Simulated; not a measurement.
# Si7Ge (Si on 88 % of the Ge sites, one arrangement): unfolded bands, part 2 of 3

How much of the parent's band structure survives the second element in Si7Ge (Si on 88 % of the Ge sites, one arrangement)?

DFT, r2SCAN, plane-wave PAW, default files, scalar-relativistic.

So far: Set-up; Relaxing the atoms.

The structure was built from a prototype and need not be the compound's stable phase.

### 3. Effective bands

The supercell folds the bands of 4 small cells together. Projecting each state on the small cell's wave vectors undoes that and gives the initial-state part of what angle-resolved photoemission maps, without matrix elements.

File input.yaml:

```yaml
crystal:
  lattice:
    - [-1.9260505042, 3.3360173312, -6.3659664939]
    - [-1.9260505042, 3.3360173312, 6.3659664939]
    - [7.7042020167, 0.0, 0.0]
  atoms:
    - { symbol: Si, position: [0.8666358295, 0.802737989, 0.1647468441] }
    - { symbol: Si, position: [0.3620088551, 0.2981110146, 0.1647468441] }
    - { symbol: Ge, position: [0.8682446483, 0.8021113429, 0.6703559912] }
    - { symbol: Si, position: [0.3647833568, 0.3022802477, 0.6670636045] }
    - { symbol: Si, position: [0.9481322839, 0.384457966, 0.3325902499] }
    - { symbol: Si, position: [0.4448273685, 0.8882364367, 0.3330638052] }
    - { symbol: Si, position: [0.9484994547, 0.384761046, 0.8338448922] }
    - { symbol: Si, position: [0.4490838463, 0.8853454375, 0.8338448922] }
    - { symbol: Si, position: [0.0509161537, 0.6146545625, 0.1661551078] }
    - { symbol: Si, position: [0.5515005453, 0.115238954, 0.1661551078] }
    - { symbol: Si, position: [0.0551726315, 0.6117635633, 0.6669361948] }
    - { symbol: Si, position: [0.5518677161, 0.115542034, 0.6674097501] }
    - { symbol: Si, position: [0.1352166432, 0.1977197523, 0.3329363955] }
    - { symbol: Ge, position: [0.6317553517, 0.6978886571, 0.3296440088] }
    - { symbol: Si, position: [0.1379911449, 0.2018889854, 0.8352531559] }
    - { symbol: Si, position: [0.6333641705, 0.697262011, 0.8352531559] }
kpoints:
  mp_grid: { grid: [6, 6, 6] }
scf:
  occupations: { method: fermi_dirac, width: 0.05 }
  n_extra_bands: 18
hamiltonian:
  xc: r2scan
  pseudopotentials: { kind: paw }
output:
  forces: true
  stress: true
  efg: { contact_densities: true }
  dos:
    projected: true
    de: 0.05
    e_range: [-30, 12]
    method: { smearing: { sigma: 0.1, scheme: gaussian } }
  eigenstates:
    kpoints:
      - [0.0, 0.0, 0.0]
      - [0.0, 0.0, 0.1]
      - [0.0, 0.0, 0.2]
      - [0.0, 0.0, 0.3]
      - [0.0, 0.0, 0.4]
      - [0.0, 0.0, 0.5]
      # [... 36 more points ...]
      - [-0.2222225, -0.2222225, -0.27777833]
      - [-0.166667, -0.166667, -0.333334]
    e_range: [-9.0, 4.0]
    unfold: { supercell_matrix: [[0, 1, -1], [0, 1, 1], [2, 0, 0]] }
```

On the command line:

```sh
> dft run input.yaml --threads 8 --pin off --max-ram 12288MiB --backend cpu --events-out ev --progress --plain --runs-dir out
```

Numbers of over 12 decimals in the logs are rounded to 6 here.

The log of the run:

```text
[...]
Crystal: 16 atoms, lattice volume = 327.228 Å³
Basis set: ecut = 500 eV, 8257 PW (Γ), exchange–correlation on 240×240×240 points (64 copies of the dense FFT grid, shifted against one another)
Bands: 60, of which v1, the nominal top of the filled ones, is band 42 counted from 1 (41 counted from 0)
Symmetry: 4 space group operations
[...]
k-points: 68 of 216
[...]
SCF iter   1: F=—  HF=-17552.358929 eV  |F-HF|=—  |Δ(HF+E_count)|=         —  Δρ=4.23e-3  dr2=6.02e-2  dr2_τ=8.84e-2  ethr=1.77e-3  ⟨swp⟩=7.0  Hψ=19298  notcnv=0  defer=95
[...]
SCF iter   7: F=-17552.469360 eV  HF=-17552.469360 eV  |F-HF|=9.66e-9  |Δ(HF+E_count)|=   1.18e-7  Δρ=1.90e-6  dr2=1.53e-8  dr2_τ=1.80e-10  ethr=1.19e-10  ⟨swp⟩=12.5  Hψ=22090  notcnv=0
SCF 1 converged in 7 iterations: F = -17552.469360 eV  dr2 = 1.53e-8
[...]
NSCF: frozen V_eff on 44 k-points
SCF converged after 7 iterations
Free energy (F): -17552.469360 eV
[...]
Internal energy: -17552.469265 eV  (E = F + TS)
E sigma→0 (E₀):  -17552.469313 eV
Entropy (-TS):   -0.000095 eV (-0.006 meV/atom)
Fermi energy:    6.922233 eV
[...]
--- Forces (eV/Å), atoms counted from 1 ---
  atom   1  Si     0.00260137    -0.00484084     0.00197602
  atom   2  Si    -0.00289161     0.00467328     0.00197602
  atom   3  Ge     0.00414099     0.00239080     0.00071653
  atom   4  Si     0.00516266     0.00298066    -0.00318726
  atom   5  Si     0.00324931     0.00187599     0.00032765
  atom   6  Si     0.00565098     0.00326259     0.00383832
  atom   7  Si    -0.00353448    -0.00282825    -0.00245320
  atom   8  Si    -0.00421657    -0.00164682    -0.00245320
  atom   9  Si     0.00421657     0.00164682     0.00245320
  atom  10  Si     0.00353448     0.00282825     0.00245320
  atom  11  Si    -0.00565098    -0.00326259    -0.00383832
  atom  12  Si    -0.00324931    -0.00187599    -0.00032765
  atom  13  Si    -0.00516266    -0.00298066     0.00318726
  atom  14  Ge    -0.00414099    -0.00239080    -0.00071653
  atom  15  Si     0.00289161    -0.00467328    -0.00197602
  atom  16  Si    -0.00260137     0.00484084    -0.00197602
  max |Σ_I F_I| component: 8.67e-19 eV/Å
--- Stress (GPa, compression-positive) ---
       -0.142983      -0.011043       0.000725
       -0.011043      -0.130232       0.000419
        0.000725       0.000419       0.104188
  P = ⅓ Tr σ = -0.0563 GPa (-0.563 kbar)
--- PAW observables at the nuclei: V_zz in 10²¹ V/m², potentials from the cell's mean, atoms counted from 1 ---
  atom   1  Si V_zz =    +0.596688   η = 0.9484   by run symmetry: allowed
            electrostatic potential = -1358.122106 V   contact ρ = 12789.150155 e/Å³
  atom   2  Si V_zz =    +0.596688   η = 0.9484   by run symmetry: allowed
            electrostatic potential = -1358.122106 V   contact ρ = 12789.150154 e/Å³
  atom   3  Ge V_zz =    +1.769093   η = 0.7364   by run symmetry: allowed
            electrostatic potential = -4320.498307 V   contact ρ = 210061.446055 e/Å³
  atom   4  Si V_zz =    +0.449218   η = 0.4828   by run symmetry: allowed
            electrostatic potential = -1358.109532 V   contact ρ = 12788.972852 e/Å³
  atom   5  Si V_zz =    +0.368492   η = 0.4516   by run symmetry: allowed
            electrostatic potential = -1358.078629 V   contact ρ = 12788.977905 e/Å³
  atom   6  Si V_zz =    +1.048013   η = 0.0733   by run symmetry: allowed
            electrostatic potential = -1358.065948 V   contact ρ = 12789.187867 e/Å³
  atom   7  Si V_zz =    +0.266856   η = 0.8041   by run symmetry: allowed
            electrostatic potential = -1358.119053 V   contact ρ = 12788.952194 e/Å³
  atom   8  Si V_zz =    +0.266856   η = 0.8041   by run symmetry: allowed
            electrostatic potential = -1358.119053 V   contact ρ = 12788.952194 e/Å³
  atom   9  Si V_zz =    +0.266856   η = 0.8041   by run symmetry: allowed
            electrostatic potential = -1358.119053 V   contact ρ = 12788.952194 e/Å³
  atom  10  Si V_zz =    +0.266856   η = 0.8041   by run symmetry: allowed
            electrostatic potential = -1358.119053 V   contact ρ = 12788.952194 e/Å³
  atom  11  Si V_zz =    +1.048013   η = 0.0733   by run symmetry: allowed
            electrostatic potential = -1358.065948 V   contact ρ = 12789.187867 e/Å³
  atom  12  Si V_zz =    +0.368492   η = 0.4516   by run symmetry: allowed
            electrostatic potential = -1358.078629 V   contact ρ = 12788.977905 e/Å³
  atom  13  Si V_zz =    +0.449218   η = 0.4828   by run symmetry: allowed
            electrostatic potential = -1358.109532 V   contact ρ = 12788.972852 e/Å³
  atom  14  Ge V_zz =    +1.769093   η = 0.7364   by run symmetry: allowed
            electrostatic potential = -4320.498307 V   contact ρ = 210061.446055 e/Å³
  atom  15  Si V_zz =    +0.596688   η = 0.9484   by run symmetry: allowed
            electrostatic potential = -1358.122106 V   contact ρ = 12789.150154 e/Å³
  atom  16  Si V_zz =    +0.596688   η = 0.9484   by run symmetry: allowed
            electrostatic potential = -1358.122106 V   contact ρ = 12789.150155 e/Å³
--- Band table (eV; the first three rows and the last of 68) ---
  k-point 0: bands = [... 38 lower, 5.1194, 6.3067, 6.6686, 6.6701, 7.2668, 7.4898, 7.7105, 7.7968, ... 14 higher]
  k-point 1: bands = [... 38 lower, 5.1913, 5.9999, 6.1767, 6.5054, 7.3445, 7.8700, 8.0643, 8.1456, ... 14 higher]
  k-point 2: bands = [... 38 lower, 4.7096, 5.4016, 5.7948, 6.1334, 7.5667, 8.1151, 8.4710, 8.4769, ... 14 higher]
  k-point 67: bands = [... 38 lower, 4.6391, 4.6512, 4.7612, 4.7937, 8.2375, 8.2411, 8.3105, 8.3393, ... 14 higher]
```

It took 48 s on 8 threads of AMD EPYC 7B13 (Zen 3), shared host; peak memory 3.3 GiB; 5.8 min of CPU time.

Numbers from this step:

- pressure: -0.05634 GPa
- gap on the k-mesh: 0.4970 eV
- zero of energy: valence-band maximum
- share of occupied states in no projected shell: 0.0071 of the occupied states in the window

A(k,E), total over k along the path and E. Zero: valence-band maximum.

Ten even steps from '0' (0.02 eV⁻¹) to '9' (3.21 eV⁻¹), each cell a mean:
```
237754431000144423598104100310
783123333000046677846412413301
641000123000223565363451366344
333210012212100133320136446643
211232220121000022100002463100
310001200000000022100000010000
962000000000000387410000000000
365310000000003633673000000000
223432200000015325799410000000
643222220000152365415562111123
134332122000432321101537887665
012334434213414300100367998210
002213453665132100100132113400
001110023463142000011100000420
000221112213542000056620000055
000154333313530000011250000013
000013101232200000100022000000
000001322112000000000003100000
000000122332000000100002300000
112100000241012112000000421111
222221112212122221000000156666
000013321002300000000000011112
```
Columns: k along the path (Å⁻¹) from 0 to 4.55 (not evenly spaced); rows upwards: E (eV) from -8.45 to 3.27.

Peaks of A(k,E) at the labelled points: for each region the eleven nearest the zero at most, each over 6 % of that point's highest, and the highest may be left out; weight and spread sum the levels within three half widths or 0.3 eV, so near peaks share levels. Peaks of the spectral function:

| point | weight on | E (eV) | A (1/eV) | weight near the peak | rms spread of levels (eV) |
| --- | --- | --- | --- | --- | --- |
| Γ | total | -7.53 | 1.419 | 0.942 | 0.089 |
| Γ | total | -1.63 | 3.232 | 1.964 | 0.008 |
| Γ | total | -0.01 | 3.638 | 2.949 | 0.171 |
| Γ | total | 1.21 | 1.749 | 1.019 | 0.138 |
| Γ | total | 2.19 | 3.48 | 2.988 | 0.189 |
| M | total | -8.21 | 1.299 | 0.997 | 0.165 |
| M | total | -6.33 | 1.654 | 0.995 | 0 |
| M | total | -4.89 | 1.674 | 0.995 | 0 |
| M | total | -3.19 | 2.849 | 1.997 | 0.097 |
| M | total | -1.55 | 1.668 | 0.998 | 0.005 |
| M | total | 0.59 | 1.597 | 0.999 | 0.102 |
| M | total | 2.59 | 1.809 | 1.002 | 0.049 |
| M | total | 3.35 | 3.007 | 1.95 | 0.062 |
| K | total | -6.99 | 3.117 | 1.981 | 0.091 |
| K | total | -5.41 | 1.619 | 1.017 | 0.064 |
| K | total | -3.73 | 3.803 | 2.977 | 0.122 |
| K | total | 1.03 | 1.586 | 0.988 | 0 |
| A | total | -4.47 | 3.006 | 1.983 | 0.053 |
| A | total | -1.01 | 5.04 | 3.968 | 0.124 |
| A | total | 2.01 | 2.91 | 1.993 | 0.116 |
| A | total | 3.31 | 4.372 | 3.858 | 0.146 |
| L | total | -7.65 | 3.084 | 1.994 | 0.09 |
| L | total | -2.61 | 6.095 | 3.977 | 0.056 |
| L | total | 1.07 | 3.311 | 1.977 | 0.056 |
| L | total | 1.99 | 2.545 | 1.975 | 0.132 |
| H | total | -7.87 | 2.984 | 1.992 | 0.093 |
| H | total | -4.69 | 3.093 | 1.99 | 0.038 |
| H | total | -2.15 | 3.154 | 1.997 | 0.078 |
| H | total | 1.75 | 3.059 | 1.897 | 0.011 |

Edge weights, by row:

| state (among the solved points) | E (eV) | k1 | k2 | k3 | weight |
| --- | --- | --- | --- | --- | --- |
| valence top | 0 | 0 | 0 | 0 | 0.976 |
| valence top | 0 | 0.5 | 0 | 0 | 0.013 |
| conduction bottom | 0.497 | 0 | 0.5 | 0 | 0.489 |
| conduction bottom | 0.497 | 0.5 | 0.5 | 0 | 0.489 |
| conduction bottom | 0.497 | 0.5 | 0 | 0.5 | 0.017 |

The DOS has structure finer than the step of the table below, so its rows give means over 1 eV, whole bins alone (the curve runs from -26.9 to 3.08 eV). Peaks (eV: height): total -25.0: 73.2, -2.2: 13.6; Si 3p -7.8: 2.94, -4.8: 5.99, -4.1: 6.67, -2.2: 11.4; Si 3s -11.1: 3.05, -10.6: 3.93, -10.1: 3.69, -9.0: 3.13; Ge 4p -4.8: 0.789, -4.1: 0.952, -2.5: 1.40, -2.1: 1.82; Ge 4s -11.9: 0.567, -11.2: 0.547, -10.6: 0.786, -7.8: 0.497.

Table of DOS by E, zero at the valence-band maximum; means over each step; values in states/eV/cell:

| E (eV) | total | Si 3p | Si 3s | Ge 4p | Ge 4s | Ge 3d |
| --- | --- | --- | --- | --- | --- | --- |
| -26 | 1.2e-4 | 0 | 0 | 0 | 0 | 1.2e-4 |
| -25 | 20.0 | 0.0110 | 0.00512 | 0.00322 | 0.00160 | 20.0 |
| -24 | 0 | 0 | 0 | 0 | 0 | 0 |
| -23 | 0 | 0 | 0 | 0 | 0 | 0 |
| -22 | 0 | 0 | 0 | 0 | 0 | 0 |
| -21 | 0 | 0 | 0 | 0 | 0 | 0 |
| -20 | 0 | 0 | 0 | 0 | 0 | 0 |
| -19 | 0 | 0 | 0 | 0 | 0 | 0 |
| -18 | 0 | 0 | 0 | 0 | 0 | 0 |
| -17 | 0 | 0 | 0 | 0 | 0 | 0 |
| -16 | 0 | 0 | 0 | 0 | 0 | 0 |
| -15 | 0 | 0 | 0 | 0 | 0 | 0 |
| -14 | 0 | 0 | 0 | 0 | 0 | 0 |
| -13 | 0.458 | 0.0411 | 0.333 | 0.00595 | 0.0754 | 0 |
| -12 | 2.57 | 0.517 | 1.54 | 0.0784 | 0.423 | 1.7e-4 |
| -11 | 4.54 | 1.14 | 2.67 | 0.188 | 0.519 | 7.7e-4 |
| -10 | 5.06 | 1.39 | 3.05 | 0.204 | 0.389 | 0.00120 |
| -9 | 3.34 | 1.04 | 1.92 | 0.142 | 0.223 | 8.4e-4 |
| -8 | 4.06 | 1.74 | 1.77 | 0.217 | 0.304 | 8.5e-4 |
| -7 | 4.59 | 2.26 | 1.80 | 0.294 | 0.200 | 9.4e-4 |
| -6 | 3.26 | 1.67 | 1.23 | 0.197 | 0.138 | 7.5e-4 |
| -5 | 4.98 | 3.64 | 0.744 | 0.461 | 0.0840 | 7.8e-4 |
| -4 | 6.91 | 5.46 | 0.596 | 0.729 | 0.0672 | 0.00123 |
| -3 | 10.5 | 8.74 | 0.496 | 1.14 | 0.0649 | 0.00195 |
| -2 | 10.1 | 8.40 | 0.245 | 1.31 | 0.0356 | 0.00223 |
| -1 | 3.22 | 2.57 | 0.0410 | 0.539 | 0.00747 | 0.00108 |
| 0 | 0.354 | 0.280 | 0.00445 | 0.0569 | 0.00150 | 1.3e-4 |
| 1 | 3.61 | 1.76 | 0.984 | 0.190 | 0.182 | 5.1e-4 |
| 2 | 8.58 | 4.53 | 1.82 | 0.565 | 0.281 | 0.00119 |

Sums over each group's atoms; a table of it gives point samples, which can step over narrow peaks. The DOS of the group by E, zero at the valence-band maximum; 7 of 13 lines; values in states/eV:

| E (eV) | Si7: Si 3p | Si1: Si 3p | Si4: Si 3p | Si5: Si 3p | Ge3: Ge 4p | Si6: Si 3p | Si7: Si 3s |
| --- | --- | --- | --- | --- | --- | --- | --- |
| -26 | 0 | 0 | 0 | 0 | 0 | 0 | 0 |
| -25 | 5.9e-4 | 0.0180 | 2.9e-4 | 2.7e-4 | 0.00702 | 0.00851 | 5.0e-5 |
| -24 | 0 | 0 | 0 | 0 | 0 | 0 | 0 |
| -23 | 0 | 0 | 0 | 0 | 0 | 0 | 0 |
| -22 | 0 | 0 | 0 | 0 | 0 | 0 | 0 |
| -21 | 0 | 0 | 0 | 0 | 0 | 0 | 0 |
| -20 | 0 | 0 | 0 | 0 | 0 | 0 | 0 |
| -19 | 0 | 0 | 0 | 0 | 0 | 0 | 0 |
| -18 | 0 | 0 | 0 | 0 | 0 | 0 | 0 |
| -17 | 0 | 0 | 0 | 0 | 0 | 0 | 0 |
| -16 | 0 | 0 | 0 | 0 | 0 | 0 | 0 |
| -15 | 0 | 0 | 0 | 0 | 0 | 0 | 0 |
| -14 | 0 | 0 | 0 | 0 | 0 | 0 | 0 |
| -13 | 0.00182 | 0.00208 | 9.3e-4 | 8.9e-4 | 0.00101 | 0.00100 | 0.0339 |
| -12 | 0.136 | 0.164 | 0.0759 | 0.0663 | 0.0630 | 0.0752 | 0.347 |
| -11 | 0.297 | 0.338 | 0.138 | 0.137 | 0.180 | 0.165 | 0.719 |
| -10 | 0.398 | 0.409 | 0.199 | 0.214 | 0.212 | 0.209 | 0.937 |
| -9 | 0.420 | 0.432 | 0.214 | 0.229 | 0.195 | 0.185 | 0.707 |
| -8 | 0.589 | 0.631 | 0.308 | 0.278 | 0.270 | 0.318 | 0.649 |
| -7 | 0.618 | 0.537 | 0.296 | 0.294 | 0.269 | 0.259 | 0.412 |
| -6 | 0.478 | 0.421 | 0.247 | 0.242 | 0.193 | 0.220 | 0.343 |
| -5 | 1.19 | 1.13 | 0.590 | 0.593 | 0.515 | 0.564 | 0.196 |
| -4 | 1.74 | 1.66 | 0.838 | 0.846 | 0.822 | 0.828 | 0.174 |
| -3 | 2.38 | 2.26 | 1.18 | 1.25 | 1.04 | 1.14 | 0.135 |
| -2 | 2.62 | 2.62 | 1.33 | 1.30 | 1.54 | 1.42 | 0.0685 |
| -1 | 0.700 | 0.857 | 0.356 | 0.348 | 0.560 | 0.354 | 0.0104 |
| 0 | 0.0457 | 0.0546 | 0.0255 | 0.0230 | 0.0361 | 0.0208 | 3.9e-5 |
| 1 | 0.383 | 0.363 | 0.188 | 0.193 | 0.148 | 0.209 | 0.238 |
| 2 | 1.40 | 1.32 | 0.650 | 0.716 | 0.623 | 0.698 | 0.580 |

Simulated valence spectra by photon energy, shown to 13 eV, since a deeper line would dwarf them at some energies; the 100 % can be that line's tail at the edge; this run's widths, added to any smearing of the DOS itself: Gaussian 0.2 eV, Lorentzian 0.05 eV. The intensity by binding energy, zero at the valence-band maximum; values in % of the maximum within 13 eV:

| binding energy (eV) | 21.2 eV | 40.8 eV | 150 eV | 1486.7 eV | 5950 eV |
| --- | --- | --- | --- | --- | --- |
| -1.0 | 0.224 | 0.237 | 0.261 | 0.176 | 0.0981 |
| -0.5 | 0.352 | 0.357 | 0.382 | 0.252 | 0.136 |
| 0.0 | 2.36 | 2.06 | 2.09 | 1.28 | 0.589 |
| 0.5 | 13.3 | 11.5 | 11.6 | 6.98 | 3.14 |
| 1.0 | 30.1 | 25.7 | 25.6 | 16.2 | 7.68 |
| 1.5 | 52.0 | 47.2 | 47.2 | 28.7 | 13.5 |
| 2.0 | 89.8 | 87.4 | 87.3 | 51.4 | 24.4 |
| 2.5 | 88.5 | 94.5 | 94.3 | 54.9 | 27.4 |
| 3.0 | 75.0 | 83.1 | 82.6 | 49.4 | 25.9 |
| 3.5 | 68.0 | 76.0 | 74.9 | 48.5 | 27.7 |
| 4.0 | 56.0 | 62.8 | 61.4 | 42.1 | 25.1 |
| 4.5 | 42.5 | 50.7 | 49.1 | 35.9 | 23.1 |
| 5.0 | 39.3 | 48.2 | 46.3 | 35.6 | 23.8 |
| 5.5 | 17.9 | 28.7 | 25.9 | 29.5 | 24.9 |
| 6.0 | 19.8 | 32.2 | 28.7 | 34.5 | 29.6 |
| 6.5 | 28.0 | 45.6 | 40.5 | 50.0 | 43.4 |
| 7.0 | 28.2 | 45.5 | 40.3 | 50.3 | 43.7 |
| 7.5 | 32.4 | 54.5 | 48.2 | 61.9 | 55.1 |
| 8.0 | 29.7 | 52.9 | 46.4 | 64.8 | 61.0 |
| 8.5 | 7.05 | 13.3 | 11.5 | 17.2 | 16.4 |
| 9.0 | 26.8 | 52.9 | 44.8 | 68.4 | 63.7 |
| 9.5 | 27.2 | 55.0 | 46.5 | 74.2 | 71.2 |
| 10.0 | 29.9 | 61.1 | 51.2 | 82.1 | 77.6 |
| 10.5 | 31.7 | 66.2 | 55.9 | 92.5 | 90.6 |
| 11.0 | 22.8 | 48.9 | 41.4 | 70.0 | 70.0 |
| 11.5 | - | 38.3 | 32.3 | 55.9 | 56.4 |
| 12.0 | - | 27.9 | 24.2 | 45.1 | 50.1 |
| 12.5 | - | 20.5 | 17.2 | 32.7 | 34.8 |

Maxima picked by a test of local sharpness, so broad peaks and shoulders can be missing; peaks within 0.45 eV of a curve's cut are left out. Valence peaks, by row, the first 40 of 69 rows:

| photon energy (eV) | binding energy (eV) | height (% of the maximum within 13 eV) | main shell | its share (%) |
| --- | --- | --- | --- | --- |
| 21.2 | 10.65 | 33.64 | Si 3s | 55.99 |
| 21.2 | 10.2 | 32.94 | Si 3s | 56.04 |
| 21.2 | 9.498 | 27.51 | Si 3s | 54.04 |
| 21.2 | 9.048 | 28.02 | Si 3s | 52 |
| 21.2 | 7.798 | 35.6 | Si 3s | 37.94 |
| 21.2 | 7.348 | 34.84 | Si 3p | 37.09 |
| 21.2 | 6.948 | 28.66 | Si 3p | 36.9 |
| 21.2 | 6.448 | 28.41 | Si 3p | 38.27 |
| 21.2 | 4.798 | 52.15 | Si 3p | 50.68 |
| 21.2 | 4.098 | 59.3 | Si 3p | 50.69 |
| 21.2 | 3.298 | 77.5 | Si 3p | 52.84 |
| 21.2 | 2.548 | 89.27 | Si 3p | 53.47 |
| 21.2 | 2.148 | 100 | Si 3p | 50.2 |
| 40.8 | 25 | 554 | Ge 3d | 99.9 |
| 40.8 | 11.15 | 53.35 | Si 3s | 74.73 |
| 40.8 | 10.65 | 70.14 | Si 3s | 73.97 |
| 40.8 | 10.2 | 67.55 | Si 3s | 75.04 |
| 40.8 | 9.498 | 55.61 | Si 3s | 73.34 |
| 40.8 | 9.048 | 55.59 | Si 3s | 71.88 |
| 40.8 | 7.798 | 63.1 | Si 3s | 58.67 |
| 40.8 | 7.348 | 57.08 | Si 3s | 55.29 |
| 40.8 | 6.448 | 46.29 | Si 3s | 53.89 |
| 40.8 | 4.798 | 62.17 | Si 3p | 74.41 |
| 40.8 | 4.098 | 66.67 | Si 3p | 78.91 |
| 40.8 | 3.298 | 84.93 | Si 3p | 84.4 |
| 40.8 | 2.548 | 95.49 | Si 3p | 87.48 |
| 40.8 | 2.198 | 100 | Si 3p | 88.8 |
| 150 | 25 | 7131 | Ge 3d | 99.99 |
| 150 | 11.15 | 45.09 | Si 3s | 67.51 |
| 150 | 10.65 | 59.46 | Si 3s | 66.61 |
| 150 | 10.2 | 56.76 | Si 3s | 68.18 |
| 150 | 9.498 | 47.03 | Si 3s | 66.21 |
| 150 | 9.048 | 47.06 | Si 3s | 64.82 |
| 150 | 7.798 | 55.6 | Si 3s | 50.84 |
| 150 | 7.348 | 50.49 | Si 3s | 47.72 |
| 150 | 6.448 | 41.14 | Si 3p | 47.61 |
| 150 | 4.798 | 60.07 | Si 3p | 79.25 |
| 150 | 4.098 | 65.11 | Si 3p | 83.16 |
| 150 | 3.298 | 84.08 | Si 3p | 87.73 |
| 150 | 2.548 | 95.26 | Si 3p | 90.24 |

The intensity has structure finer than the step of the table below, so its rows give means over 1 eV, whole bins alone (the curve runs from -26.9 to 1.38 eV). Peaks (eV: height): Si K-beta -2.5: 100.0; Si K-beta, E along x -2.7: 97.4; Si K-beta, E along y -2.7: 97.3; Si K-beta, E along z -2.4: 109; Si L2,3 -10.3: 99.9, -7.6: 65.4.

Shapes are the site's partial DOS without matrix elements, which overweights lines from ligand s bands. Intensity against emission energy less the core level's binding energy, zero at the valence-band maximum; means over each step; 7 of 10 lines; values in % of the unpolarised maximum:

| emission energy less the core level's binding energy (eV) | Si K-beta | Si K-beta, E along x | Si K-beta, E along y | Si K-beta, E along z | Si L2,3 | Ge K-beta valence | Ge K-beta valence, E along x |
| --- | --- | --- | --- | --- | --- | --- | --- |
| -26 | 0.104 | 0.101 | 0.105 | 0.106 | 0.0173 | 0.561 | 0.591 |
| -25 | 0.173 | 0.161 | 0.177 | 0.180 | 0.137 | 0.655 | 0.700 |
| -24 | 0.124 | 0.121 | 0.125 | 0.126 | 0.0187 | 0.672 | 0.698 |
| -23 | 0.119 | 0.118 | 0.119 | 0.119 | 0.00617 | 0.705 | 0.714 |
| -22 | 0.132 | 0.132 | 0.132 | 0.132 | 0.00715 | 0.778 | 0.782 |
| -21 | 0.150 | 0.150 | 0.150 | 0.150 | 0.00848 | 0.880 | 0.882 |
| -20 | 0.172 | 0.172 | 0.173 | 0.172 | 0.0103 | 1.01 | 1.01 |
| -19 | 0.202 | 0.202 | 0.202 | 0.202 | 0.0127 | 1.18 | 1.18 |
| -18 | 0.240 | 0.240 | 0.240 | 0.241 | 0.0163 | 1.40 | 1.41 |
| -17 | 0.294 | 0.293 | 0.294 | 0.294 | 0.0217 | 1.71 | 1.72 |
| -16 | 0.372 | 0.371 | 0.372 | 0.373 | 0.0308 | 2.16 | 2.18 |
| -15 | 0.500 | 0.498 | 0.500 | 0.503 | 0.0490 | 2.87 | 2.92 |
| -14 | 0.782 | 0.774 | 0.782 | 0.790 | 0.232 | 4.20 | 4.33 |
| -13 | 2.19 | 2.14 | 2.19 | 2.24 | 12.7 | 7.07 | 7.42 |
| -12 | 6.93 | 6.77 | 6.95 | 7.08 | 46.9 | 12.5 | 13.2 |
| -11 | 13.2 | 13.0 | 13.2 | 13.5 | 81.5 | 18.7 | 19.4 |
| -10 | 16.3 | 16.0 | 16.1 | 16.8 | 93.2 | 22.3 | 22.4 |
| -9 | 15.0 | 15.5 | 15.5 | 13.9 | 60.6 | 24.1 | 23.8 |
| -8 | 21.4 | 21.9 | 21.8 | 20.4 | 54.3 | 28.9 | 27.8 |
| -7 | 26.8 | 25.9 | 25.5 | 29.1 | 56.1 | 34.6 | 32.0 |
| -6 | 26.0 | 26.2 | 25.8 | 25.9 | 37.9 | 41.0 | 38.5 |
| -5 | 44.0 | 43.7 | 43.4 | 45.0 | 23.6 | 57.2 | 55.1 |
| -4 | 68.6 | 70.2 | 69.9 | 65.8 | 18.9 | 79.0 | 78.1 |
| -3 | 93.2 | 94.2 | 94.0 | 91.5 | 14.9 | 96.2 | 95.3 |
| -2 | 85.8 | 82.7 | 83.0 | 91.8 | 7.66 | 93.3 | 92.8 |
| -1 | 37.9 | 39.5 | 40.0 | 34.2 | 1.63 | 63.3 | 66.1 |
| 0 | 10.2 | 11.3 | 11.4 | 7.99 | 0.135 | 32.4 | 34.8 |

(Part 2 of 3 ends here.)

[Logs are printed without paths, hosts, clocks, repeated set-up lines and the standing remarks that a program may print on its own settings, such as how far it seeks lower states.]

[Hosts, paths, dates, database ids (printed as entryN), source tags and the programs' standing remarks are cut or masked in the printed files.]

[Maps of the electrostatic potential energy from the program leave out the sawtooth potential of an applied field or a dipole correction, so their vacuum need not be flat; work functions include it.]
